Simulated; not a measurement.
# 1T-ZnBr2 bilayer (AA) in a perpendicular field, part 2 of 2

Wanted: the out-of-plane response of the 1T-ZnBr2 bilayer (AA). A positive field points along +c.

Plane-wave DFT, PBE-D3(BJ), built-in PAW.

So far. Step 2 (Relaxation): The lattice constant a goes from 3.315 to 3.745 Å.

### Step 3. Atoms held, field 0, start network

A sawtooth potential applies the field, turning back in the middle of the vacuum. With the dipole correction the typed value is the field outside the slab. The induced dipole is small, so the SCF threshold is tight.

The cell differs from the one that the last finished run ended in (c 48.753 → 27.222 Å).

Input file input.yaml:

```yaml
crystal:
  lattice:
    - [3.7445252038, 0.0, 0.0]
    - [-1.8722626019, 3.2428539516, 0.0]
    - [0.0, 0.0, 27.2222761538]
  atoms:
    - { symbol: Br, position: [0.6666666667, 0.3333333333, 0.3306115899] }
    - { symbol: Zn, position: [0.0, 0.0, 0.3854236429] }
    - { symbol: Br, position: [0.3333333333, 0.6666666667, 0.4400564243] }
    - { symbol: Br, position: [0.6666666667, 0.3333333333, 0.5599435757] }
    - { symbol: Zn, position: [0.0, 0.0, 0.6145763571] }
    - { symbol: Br, position: [0.3333333333, 0.6666666667, 0.6693884101] }
kpoints:
  mp_grid: { grid: [18, 18, 1] }
  band_path:
    path: [[0, 0, 0], [0.5, 0, 0], [0.33333333, 0.33333333, 0], [0, 0, 0]]
    npoints: 16
hamiltonian:
  xc: pbe
  dispersion: d3bj
scf:
  occupations: { method: fermi_dirac, width: 0.02585 }
  convergence: { dr2_threshold: 1.0e-10 }
efield:
  axis: 3
  dipole_correction: true
  ramp_position: 0.97
  ramp_width: 0.06
  amplitude: 0
output:
  dos: { projected: true, e_range: [-6, 5] }
  write_potential: true
  write_density: true
  volumetric_format: npy
  elf: true
```

On the command line:

```console
$ dft run input.yaml --threads 4 --pin off --max-ram 8192MiB --backend cpu --events-out ev --progress --plain --runs-dir out
```

Numbers of over 12 decimals in the logs are rounded to 6 here.

Output:

```text
[...]
Crystal: 6 atoms, lattice volume = 330.559 Å³
Basis set: ecut = 420 eV, 6475 PW (Γ)
Bands: 32, of which v1, the nominal top of the filled ones, is band 26 counted from 1 (25 counted from 0)
Symmetry: 6 space group operations
k-points: 37 of 324 (time reversal used)
[...]
SCF iter   1: F=—  HF=-17777.075344 eV  |F-HF|=—  |Δ(HF+E_count)|=         —  Δρ=6.85e-4  dr2=1.99e-3  ethr=1.77e-3  p=0.000 e·Å  D=1.40e-13 V/Å  ΔV_dip=-0.00 eV  dr2_dipole=2.19e-8  V_vac-E_F(+/−)=5.27/5.27 eV  ⟨swp⟩=14.7  Hψ=8104  notcnv=0
efield: sawtooth ramp at fractional position 0.9700 (set: `efield.ramp_position`, or a place that a band, a saddle search or an elastic batch's reference lends), width 0.0600; the density the first Hamiltonian is built on has a dipole p = 0.000 e·Å; the dipole correction subtracts the counter field D = 1.40e-13 V/Å, which shifts the + side's vacuum level by -0.00 eV against the − side's; the planar-averaged density in the ramp window peaks in size at 6.0e-6 e/Å³
[...]
SCF iter   2: F=—  HF=-17777.079162 eV  |F-HF|=—  |Δ(HF+E_count)|=   3.82e-3  Δρ=3.70e-4  dr2=7.55e-4  ethr=3.83e-6  p=-0.000 e·Å  D=-3.01e-5 V/Å  ΔV_dip=0.00 eV  dr2_dipole=2.92e-8  V_vac-E_F(+/−)=5.28/5.28 eV  ⟨swp⟩=3.1  Hψ=3167  notcnv=0  defer=66
[...]
SCF iter  11: F=-17777.079415 eV  HF=-17777.079415 eV  |F-HF|=1.09e-11  |Δ(HF+E_count)|=  1.24e-10  Δρ=5.05e-8  dr2=6.51e-12  ethr=1.00e-12  p=0.000 e·Å  D=6.93e-9 V/Å  ΔV_dip=-0.00 eV  dr2_dipole=3.66e-15  V_vac-E_F(+/−)=5.25/5.25 eV  ⟨swp⟩=11.2  Hψ=3756  notcnv=0
SCF 1 converged in 11 iterations: F = -17777.079415 eV  dr2 = 6.51e-12
[...]
NSCF: frozen V_eff on 49 k-points
efield: sawtooth ramp at fractional position 0.9700 (kept from the solve that this one continues, or follows in the run), width 0.0600; the density the first Hamiltonian is built on has a dipole p = 0.000 e·Å; the dipole correction subtracts the counter field D = 6.93e-9 V/Å, which shifts the + side's vacuum level by -0.00 eV against the − side's; the planar-averaged density in the ramp window peaks in size at 4.5e-6 e/Å³
WARN: The output density's exchange-correlation potential varies sharply where the density is thin. Do not read a vacuum level from v_tot or v_xc, or from such a field of the output density. On a cell that repeats whose density bears no net charge and no dipole along the vacuum's axis use v_es (v_loc + v_h of the components); under efield.dipole_correction with no amplitude use v_es + v_field, which holds any externa [...]
SCF converged after 11 iterations
Free energy (F): -17777.079415 eV
[...]
Internal energy: -17777.079415 eV  (E = F + TS)
E sigma→0 (E₀):  -17777.079415 eV
Fermi energy:    -0.392791 eV
Dipole field:    D = -0.000000 V/Å  (p = -0.000000 e·Å, saw-weighted, corrected)
Work function:   Φ+ = 5.2468 eV   Φ− = 5.2468 eV
Levels:          The Fermi level and band energies are counted from a zero that moves with the ramp; work functions are not
[...]
--- Band table (eV; the first three rows and the last of 37) ---
  k-point 0: bands = [... 22 lower, -2.1832, -2.1832, -2.1410, -2.1410, 1.2817, 1.8610, 3.4208, 3.4486, ... 2 higher]
  k-point 1: bands = [... 22 lower, -2.2815, -2.2358, -2.1732, -2.1269, 1.4297, 1.9558, 3.5793, 3.6050, ... 2 higher]
  k-point 2: bands = [... 22 lower, -2.5333, -2.4657, -2.1694, -2.1131, 1.7777, 2.1628, 3.9507, 3.9894, ... 2 higher]
  k-point 36: bands = [... 22 lower, -2.9343, -2.9343, -2.6023, -2.6023, 1.9751, 2.3046, 5.2317, 5.2317, ... 2 higher]
```

Run time: 34 s. Hardware: 4 threads of AMD EPYC (Zen 3), shared host; peak memory 0.87 GiB.

Reading the cycles: dr2 is the Hartree energy of the density residual (eV), the measure of convergence; HF is the Harris–Foulkes estimate of the energy, which meets the free energy F at convergence.

This step gave:

| Property | Result |
| --- | --- |
| gap on the k-mesh | 3.395 eV |
| dipole along the normal | -1.03e-7 e·Å |
| gap along the path | 3.395 eV |
| smallest direct gap along the path | 3.423 eV |
| ionisation energy, upper face | 6.967 eV |
| electron affinity, upper face | 3.572 eV |
| gap, the smaller of path and mesh | 3.395 eV |

Running mean over a fixed 2.7 Å (it still follows the layers) of the planar mean; the ramp of the sawtooth is left out. Electron's electrostatic potential energy less the Fermi level against z:

| z (Å) | electron's electrostatic potential energy less the Fermi level (eV) |
| --- | --- |
| 4 | 5.25 |
| 5 | 5.25 |
| 6 | 5.22 |
| 7 | 4.55 |
| 8 | -0.122 |
| 9 | -3.81 |
| 10 | -5.90 |
| 11 | -5.93 |
| 12 | -3.79 |
| 13 | -0.371 |
| 14 | 0.467 |
| 15 | -2.97 |
| 16 | -5.99 |
| 17 | -5.71 |
| 18 | -4.66 |
| 19 | -1.10 |
| 20 | 3.87 |
| 21 | 5.19 |
| 22 | 5.24 |
| 23 | 5.25 |
| 24 | 5.25 |

The density of states has structure finer than the step of the table below, so its rows give means over 0.25 eV, whole bins alone (the curve runs from -6 to 3.65 eV). Peaks (eV: height): -5.830: 16.0, -5.480: 14.0, -3.630: 10.8, -2.420: 16.2, -2.110: 35.1, 2.600: 8.59.

Table of density of states by energy, zero at the Fermi level of the run, which the smearing sets inside the gap; means over each step:

energy (eV), density of states (states/eV a cell) and a bar:
```
    -5.75        8.1 ###################
    -5.50        4.9 ###########
    -5.25        2.1 #####
    -5.00        2.4 ######
    -4.75        3.8 #########
    -4.50        3.3 ########
    -4.25        2.8 #######
    -4.00        3.7 ########
    -3.75        5.7 #############
    -3.50        6.4 ###############
    -3.25        7.2 #################
    -3.00        4.5 ###########
    -2.75        4.6 ###########
    -2.50        8.2 ###################
    -2.25       10.8 #########################
    -2.00       13.0 ##############################
    -1.75        3.4 ########
    -1.50        0.0 
    -1.25        0.0 
    -1.00        0.0 
    -0.75        0.0 
    -0.50        0.0 
    -0.25        0.0 
     0.00        0.0 
     0.25        0.0 
     0.50        0.0 
     0.75        0.0 
     1.00        0.0 
     1.25        0.0 
     1.50        0.0 
     1.75        0.9 ##
     2.00        2.3 #####
     2.25        3.6 ########
     2.50        5.6 #############
     2.75        3.4 ########
     3.00        0.0
```

Projected DOS per atom over height of the atomic layer and energy from the Fermi level. Layers: Br Zn Br Br Zn Br from below.

Values in states/eV, 22 rows by 6 columns, each cell a mean:
```
0.00 0.00 0.00 0.00 0.00 0.00
0.00 0.00 0.00 0.00 0.00 0.00
0.48 1.35 0.48 0.48 1.35 0.48
0.28 0.87 0.27 0.27 0.87 0.28
0.07 0.24 0.07 0.07 0.24 0.07
0.00 0.00 0.00 0.00 0.00 0.00
0.00 0.00 0.00 0.00 0.00 0.00
0.00 0.00 0.00 0.00 0.00 0.00
0.00 0.00 0.00 0.00 0.00 0.00
0.00 0.00 0.00 0.00 0.00 0.00
0.00 0.00 0.00 0.00 0.00 0.00
0.00 0.00 0.00 0.00 0.00 0.00
1.26 0.12 1.19 1.19 0.12 1.26
2.87 0.26 3.04 3.04 0.26 2.87
1.38 0.08 1.08 1.08 0.08 1.38
1.46 0.06 1.37 1.37 0.06 1.46
1.51 0.07 1.55 1.55 0.07 1.51
0.82 0.07 0.87 0.87 0.07 0.82
0.72 0.07 0.77 0.77 0.07 0.72
0.70 0.04 0.73 0.73 0.04 0.70
0.61 0.46 0.63 0.63 0.46 0.61
0.85 1.15 0.93 0.93 1.15 0.85
```
Columns: height of the atomic layer (Å) from 9 to 18.2 (not evenly spaced); rows upwards: energy from the Fermi level (eV) from -5.96 to 3.67.

The electronic bands at the labelled points (eV, zero at the Fermi level of the run, which the smearing sets inside the gap):

| point | band 23 | band 24 | band 25 | band 26 | band 27 | band 28 | band 29 | band 30 |
| --- | --- | --- | --- | --- | --- | --- | --- | --- |
| Γ | -1.79 | -1.79 | -1.75 | -1.75 | 1.67 | 2.25 | 3.81 | 3.84 |
| halfway | -2.54 | -2.10 | -1.86 | -1.78 | 2.48 | 2.71 | 4.47 | 4.77 |
| M | -2.27 | -2.20 | -2.02 | -1.91 | 1.69 | 1.81 | 4.55 | 4.59 |
| halfway | -2.46 | -2.38 | -2.22 | -2.10 | 2.22 | 2.29 | 5.24 | 5.55 |
| K | -2.54 | -2.54 | -2.21 | -2.21 | 2.37 | 2.70 | 5.62 | 5.62 |
| halfway | -2.42 | -2.34 | -2.17 | -1.94 | 2.73 | 2.78 | 5.22 | 5.24 |
| Γ | -1.79 | -1.79 | -1.75 | -1.75 | 1.67 | 2.25 | 3.81 | 3.84 |

ELF in the ca plane at fractional y = 0.000, with atoms of Zn within 0.2 Å of it. It is the smooth field of the valence electrons, not physical close to the nuclei.

Values, 6 rows by 16 columns, each cell a mean:
```
0.00 0.00 0.00 0.00 0.00 0.00 0.03 0.12 0.09 0.10 0.11 0.02 0.02 0.10 0.11 0.08
0.00 0.00 0.00 0.00 0.00 0.04 0.31 0.49 0.19 0.22 0.50 0.19 0.15 0.49 0.25 0.17
0.00 0.00 0.00 0.00 0.01 0.13 0.60 0.77 0.32 0.39 0.77 0.37 0.30 0.77 0.45 0.26
0.00 0.00 0.00 0.00 0.00 0.11 0.55 0.72 0.29 0.35 0.73 0.34 0.27 0.73 0.41 0.24
0.00 0.00 0.00 0.00 0.00 0.02 0.19 0.33 0.15 0.17 0.34 0.12 0.09 0.34 0.19 0.14
0.00 0.00 0.00 0.00 0.00 0.00 0.02 0.09 0.06 0.08 0.08 0.01 0.01 0.07 0.09 0.05
```
Columns run along c (16.0 Å, from fractional 0.06 to 0.65 of the cell), rows up along a (3.7 Å). Atoms in or near the plane, at fractional coordinates: Zn at (0.39, 0.00), Zn at (0.61, 0.00).

Electrostatic potential energy in the ca plane at fractional y = 0.000, with atoms of Zn within 0.2 Å of it. With pseudopotentials it is smooth inside the atoms' cores, unlike the true potential.

Values in eV, 6 rows by 16 columns, each cell a mean:
```
  5   5   5   5   5   5   4   1 -25 -22   2   4   4   2 -19 -28
  5   5   5   5   5   5   4   1  -4  -4   1   4   4   2  -3  -5
  5   5   5   5   5   5   3  -1   1   1  -1   3   3  -1   1   2
  5   5   5   5   5   5   3  -1   1   1  -1   3   4   0   1   1
  5   5   5   5   5   5   4   2 -11  -9   2   4   4   2  -7 -13
  5   5   5   5   5   5   4   1 -28 -25   2   4   4   2 -22 -31
```
Columns run along c (16.0 Å, from fractional 0.06 to 0.65 of the cell; values clipped at the 3rd and 97th percentile), rows up along a (3.7 Å). Atoms in or near the plane, at fractional coordinates: Zn at (0.39, 0.00), Zn at (0.61, 0.00).

Valence density in the ca plane at fractional y = 0.000, with atoms of Zn within 0.2 Å of it. It is the smooth field of the valence electrons, not physical close to the nuclei.

Ten steps, logarithmic in the rise over the least value, from '0' (0 e/Å³) to '9' (34 e/Å³), each cell a mean:
```
00000000000000000000002686310000000000026873
00000000000000000000001233100000000000012331
00000000000000000000011111110000000000111111
00000000000000000001111000011100000011110000
00000000000000000001111000111110000011110000
00000000000000000001111000111100000011110000
00000000000000000000111000011100000001110000
00000000000000000000001121100000000000011221
00000000000000000000001465200000000000014652
00000000000000000000002798310000000000027983
```
Columns run along c (16.0 Å, from fractional 0.06 to 0.65 of the cell), rows up along a (3.7 Å). Atoms in or near the plane, at fractional coordinates: Zn at (0.39, 0.00), Zn at (0.61, 0.00).

The gap is 3.39 eV, with the valence edge 6.97 eV and the conduction edge 3.57 eV under the upper vacuum level.

### Step 4. Atoms held, field 0.1 V/Å

Changes to input.yaml since step 3:

```diff
@@ -26,7 +26,6 @@
   dipole_correction: true
-  ramp_position: 0.97
-  ramp_width: 0.06
-  amplitude: 0
+  ramp_position: 0.9596
+  ramp_width: 0.0808
+  amplitude: 0.1
 output:
-  dos: { projected: true, e_range: [-6, 5] }
   write_potential: true
@@ -34,2 +33 @@
   volumetric_format: npy
-  elf: true
```

Output:

```text
[...]
Crystal: 6 atoms, lattice volume = 330.559 Å³
Basis set: ecut = 420 eV, 6475 PW (Γ)
Bands: 32, of which v1, the nominal top of the filled ones, is band 26 counted from 1 (25 counted from 0)
Symmetry: 6 space group operations
k-points: 37 of 324 (time reversal used)
[...]
k-point 0: bands = [... 22 lower, -2.2459, -2.2459, -2.0733, -2.0733, 1.2678, 1.8729, 3.3477, 3.5202, ... 2 higher]
  k-point 1: bands = [... 22 lower, -2.3443, -2.2358, -2.1703, -2.0613, 1.4146, 1.9690, 3.5036, 3.6784, ... 2 higher]
  k-point 2: bands = [... 22 lower, -2.5441, -2.4243, -2.2293, -2.0518, 1.7579, 2.1808, 3.8691, 4.0623, ... 2 higher]
  k-point 36: bands = [... 22 lower, -2.9597, -2.9483, -2.5957, -2.5698, 1.9548, 2.3241, 5.2051, 5.2356, ... 2 higher]
[key lines of the parts left out:]
SCF converged after 12 iterations
Free energy (F): -17777.082498 eV
Fermi energy:    -0.381504 eV
Dipole field:    D = 0.033755 V/Å  (p = 0.061663 e·Å, saw-weighted, corrected)
```

The job ended after 36 s (4 threads; peak memory 0.84 GiB).

The dipole is 0.0617 e·Å, and the gap 3.307 eV.

### Step 5. Atoms held, field -0.1 V/Å

Changes to input.yaml since step 4:

```diff
@@ -28,3 +28,3 @@
   ramp_width: 0.0808
-  amplitude: 0.1
+  amplitude: -0.1
 output:
```

Output:

```text
[...]
Crystal: 6 atoms, lattice volume = 330.559 Å³
Basis set: ecut = 420 eV, 6475 PW (Γ)
Bands: 32, of which v1, the nominal top of the filled ones, is band 26 counted from 1 (25 counted from 0)
Symmetry: 6 space group operations
k-points: 37 of 324 (time reversal used)
[...]
k-point 0: bands = [... 22 lower, -2.2459, -2.2459, -2.0733, -2.0733, 1.2678, 1.8729, 3.3477, 3.5202, ... 2 higher]
  k-point 1: bands = [... 22 lower, -2.3443, -2.2358, -2.1703, -2.0613, 1.4146, 1.9690, 3.5036, 3.6784, ... 2 higher]
  k-point 2: bands = [... 22 lower, -2.5441, -2.4244, -2.2293, -2.0518, 1.7579, 2.1808, 3.8691, 4.0623, ... 2 higher]
  k-point 36: bands = [... 22 lower, -2.9597, -2.9483, -2.5957, -2.5698, 1.9548, 2.3241, 5.2051, 5.2356, ... 2 higher]
[key lines of the parts left out:]
SCF converged after 12 iterations
Free energy (F): -17777.082498 eV
Fermi energy:    -0.381504 eV
Dipole field:    D = -0.033754 V/Å  (p = -0.061662 e·Å, saw-weighted, corrected)
```

It took 33 s on 4 threads; peak memory 0.85 GiB.

The dipole is -0.0617 e·Å, and the gap 3.307 eV.

### Step 6. Single point, field 0.2 V/Å

Changes to input.yaml since step 5:

```diff
@@ -28,3 +28,3 @@
   ramp_width: 0.0808
-  amplitude: -0.1
+  amplitude: 0.2
 output:
```

Output:

```text
[...]
Crystal: 6 atoms, lattice volume = 330.559 Å³
Basis set: ecut = 420 eV, 6475 PW (Γ)
Bands: 32, of which v1, the nominal top of the filled ones, is band 26 counted from 1 (25 counted from 0)
Symmetry: 6 space group operations
k-points: 37 of 324 (time reversal used)
[...]
k-point 0: bands = [... 22 lower, -2.2717, -2.2717, -1.9859, -1.9859, 1.2292, 1.9055, 3.2589, 3.6025, ... 2 higher]
  k-point 1: bands = [... 22 lower, -2.3639, -2.3013, -2.0848, -1.9754, 1.3729, 2.0047, 3.4100, 3.7603, ... 2 higher]
  k-point 2: bands = [... 22 lower, -2.4945, -2.3512, -2.3076, -1.9681, 1.7065, 2.2266, 3.7323, 3.9759, ... 2 higher]
  k-point 36: bands = [... 22 lower, -3.0164, -2.9905, -2.5581, -2.5093, 1.9039, 2.3727, 5.1586, 5.2170, ... 2 higher]
[key lines of the parts left out:]
SCF converged after 12 iterations
Free energy (F): -17777.091747 eV
Fermi energy:    -0.375547 eV
Dipole field:    D = 0.067519 V/Å  (p = 0.123342 e·Å, saw-weighted, corrected)
```

Run time: 35 s. Hardware: 4 threads; peak memory 0.85 GiB.

The dipole is 0.123 e·Å, and the gap 3.148 eV.

### Step 7. Atoms held, field 0.3 V/Å

Changes to input.yaml since step 6:

```diff
@@ -26,5 +26,5 @@
   dipole_correction: true
-  ramp_position: 0.9596
-  ramp_width: 0.0808
-  amplitude: 0.2
+  ramp_position: 0.957
+  ramp_width: 0.0861
+  amplitude: 0.3
 output:
```

Output:

```text
[...]
Crystal: 6 atoms, lattice volume = 330.559 Å³
Basis set: ecut = 420 eV, 6475 PW (Γ)
Bands: 32, of which v1, the nominal top of the filled ones, is band 26 counted from 1 (25 counted from 0)
Symmetry: 6 space group operations
k-points: 37 of 324 (time reversal used)
[...]
k-point 0: bands = [... 22 lower, -2.2081, -2.2081, -1.8963, -1.8963, 1.1715, 1.9521, 3.1482, 3.3493, ... 2 higher]
  k-point 1: bands = [... 22 lower, -2.3675, -2.2632, -1.9971, -1.8874, 1.3118, 2.0549, 3.2605, 3.4323, ... 2 higher]
  k-point 2: bands = [... 22 lower, -2.4397, -2.3689, -2.2708, -1.8825, 1.6360, 2.2869, 3.4197, 3.7620, ... 2 higher]
  k-point 36: bands = [... 22 lower, -3.0898, -3.0472, -2.5046, -2.4352, 1.8367, 2.4353, 5.0963, 5.1789, ... 2 higher]
[key lines of the parts left out:]
SCF converged after 12 iterations
Free energy (F): -17777.107167 eV
Fermi energy:    -0.372917 eV
Dipole field:    D = 0.101302 V/Å  (p = 0.185056 e·Å, saw-weighted, corrected)
```

It took 37 s on 4 threads; peak memory 0.85 GiB.

The dipole is 0.185 e·Å, and the gap 2.980 eV.

### Step 8. Response, atoms held

This step: plane-wave DFT, PBE-D3(BJ), built-in PAW; response to a field along the normal, atoms held.

The dipoles give the slope, and the difference of two potentials shows where the field is screened.

Numbers from this step:

```yaml
equivalent_conductor_thickness_p_eps_0ae: 9.189 Å
distance_between_the_outer_atoms: 9.222 Å
```

The dipole of the cell by applied field:

| applied field (V/Å) | dipole of the cell (e·Å) |
| --- | --- |
| -0.100 | -0.0617 |
| 0.000 | 0 |
| 0.100 | 0.0617 |
| 0.200 | 0.123 |
| 0.300 | 0.185 |

Local field over the applied field, running mean. From the potentials at -0.1 and 0.1 V/Å; running mean over 2.8 Å. Local field over applied field against z:

| z (Å) | local field over applied field |
| --- | --- |
| 4.5 | 0.999 |
| 5.0 | 0.997 |
| 5.5 | 0.990 |
| 6.0 | 0.969 |
| 6.5 | 0.917 |
| 7.0 | 0.812 |
| 7.5 | 0.668 |
| 8.0 | 0.509 |
| 8.5 | 0.359 |
| 9.0 | 0.247 |
| 9.5 | 0.180 |
| 10.0 | 0.150 |
| 10.5 | 0.140 |
| 11.0 | 0.151 |
| 11.5 | 0.182 |
| 12.0 | 0.240 |
| 12.5 | 0.320 |
| 13.0 | 0.395 |
| 13.5 | 0.428 |
| 14.0 | 0.416 |
| 14.5 | 0.357 |
| 15.0 | 0.274 |
| 15.5 | 0.204 |
| 16.0 | 0.162 |
| 16.5 | 0.142 |
| 17.0 | 0.143 |
| 17.5 | 0.164 |
| 18.0 | 0.212 |
| 18.5 | 0.304 |
| 19.0 | 0.439 |
| 19.5 | 0.598 |
| 20.0 | 0.751 |
| 20.5 | 0.877 |
| 21.0 | 0.951 |
| 21.5 | 0.983 |
| 22.0 | 0.995 |
| 22.5 | 0.998 |
| 23.0 | 1.000 |

The induced electron density oscillates, so the rows of the table below give means over windows of 2.98 Å about each position, cut where the curve ends. Its maxima inside the range that stand out by 2 % of the span (Å: e/Å³ per V/Å): 8.1: 0.00361, 11.1: 0.00148, 14.3: 0.00307, 17.3: 0.00150. Its minima: 9.9: -0.00150, 12.9: -0.00307, 16.2: -0.00148, 19.1: -0.00361.

Electrons, planar mean, per unit field. Induced electron density against z; means over each step:

| z (Å) | induced electron density (e/Å³ per V/Å) |
| --- | --- |
| 5.60 | 1.8e-4 |
| 8.58 | 0.00132 |
| 11.56 | -6.0e-4 |
| 14.54 | 7.3e-4 |
| 17.52 | -4.7e-4 |
| 20.50 | -0.00116 |

The smaller of the gaps on the path and on the k-mesh, counted as 0 under 0.03 eV; in a wide-gap layer a fall can come from a state in the tilted vacuum. The gap by applied field:

| applied field (V/Å) | gap (eV) |
| --- | --- |
| -0.100 | 3.31 |
| 0.000 | 3.39 |
| 0.100 | 3.31 |
| 0.200 | 3.15 |
| 0.300 | 2.98 |

By hand: between -0.1 and 0.1 V/Å the dipole changes by 0.1233 e·Å, a slope of 0.6166 e·Å²/V. A perfect conductor of thickness t has p = ε₀AEt, so t = 180.95 × 0.6166 / 12.143 = 9.19 Å (e/ε₀ = 180.95 V·Å, A in Å²).

The induced dipole is that of a conductor 9.19 Å thick.

### Step 9. Summary of results

| Quantity | Value |
| --- | --- |
| gap without field | 3.39 eV |
| ionisation energy, upper face | 6.97 eV |
| electron affinity, upper face | 3.57 eV |
| equivalent conductor thickness, atoms held | 9.19 Å |

What this shows: The induced dipole equals that of a perfect conductor 9.19 Å thick, while the outer atoms lie 9.22 Å apart; an out-of-plane ε follows only once a thickness t is chosen, by 1 − 1/ε = 9.19 Å / t. The gap goes from 3.39 eV to 2.98 eV at 0.3 V/Å. In a field the lowest empty level of a wide-gap layer can be a state in the vacuum, whose place depends on the cell. With the field reversed the gap is 3.31 eV at -0.1 V/Å. Semilocal functionals give gaps that are too small, and excitons are not included. Spin-orbit coupling is left out.

[Logs are printed without paths, hosts, clocks, repeated set-up lines and the standing remarks that a program may print on its own settings, such as how far it seeks lower states.]

[Hosts, paths, dates, database ids (printed as entryN), source tags and the programs' standing remarks are cut or masked in the printed files.]

[Maps of the electrostatic potential energy from the program leave out the sawtooth potential of an applied field or a dipole correction, so their vacuum need not be flat; planar profiles and work functions include it.]

[The density of states shown here was stored with 400 of the rows of the run's finer table, so its peaks can read low, often by over a quarter, or be missed, and its means over a window can be off by a tenth or more.]
